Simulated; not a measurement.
## I(V) of Rh(100) / 5.25 Å vacuum / Rh(100)

The cell holds 26 atoms: 26 Rh. Cell: a = 2.689 Å, b = 2.689 Å, c = 64.887 Å, α = 90.0°, β = 90.0°, γ = 90.0°. It derives from Rh. Regions: left lead, 13 atoms (13 Rh); right lead, 13 atoms (13 Rh). Vacuum lies along c.

```
method                   : plane-wave DFT, PBE, PAW files; density and current solved under bias between two reservoirs (Landauer), atoms on ideal sites; PAW set soft_1 (and 1 further level or step)
program                  : unnamed code
settings of one run      : cutoff 420 eV, 7×7×1 k-mesh, Fermi-Dirac occupations, smearing width 0.1 eV, left face Rh(100), right face Rh(100), gap 5.25 A, plane to plane, PAW set soft 1
cost                     : 2 runs, 34 min in all on 4 threads of Arm Neoverse V1, shared host (the runs of this entry)
notes                    : The program’s warnings: xc potential rough in thin density. On every other k-point the current differs by up to 4.8 % (at 1 V), a sign, though no proof, that the mesh serves.
conductance at 0 V       : 7.9e13 S/m²
current density at 0.3 V : 2.29e13 A/m²
current density at 0.6 V : 4.49e13 A/m²
current density at 1 V   : 6.96e13 A/m²
current density at 1.5 V : 9.57e13 A/m²
current density at 2 V   : 1.15e14 A/m²
voltage drop at 2 V      : 1.95 V
```

The junction passes 1.2e14 A/m² at 2 V and has a conductance of 7.9e13 S/m² at 0 V. With 0.073 G0 per surface cell the junction lies between tunnelling and contact.

[Logs are printed without paths, hosts, clocks, repeated set-up lines and the standing remarks that a program may print on its own settings, such as how far it seeks lower states.]

[Hosts, paths, dates, database ids (printed as entryN), source tags and the programs' standing remarks are cut or masked in the printed files.]
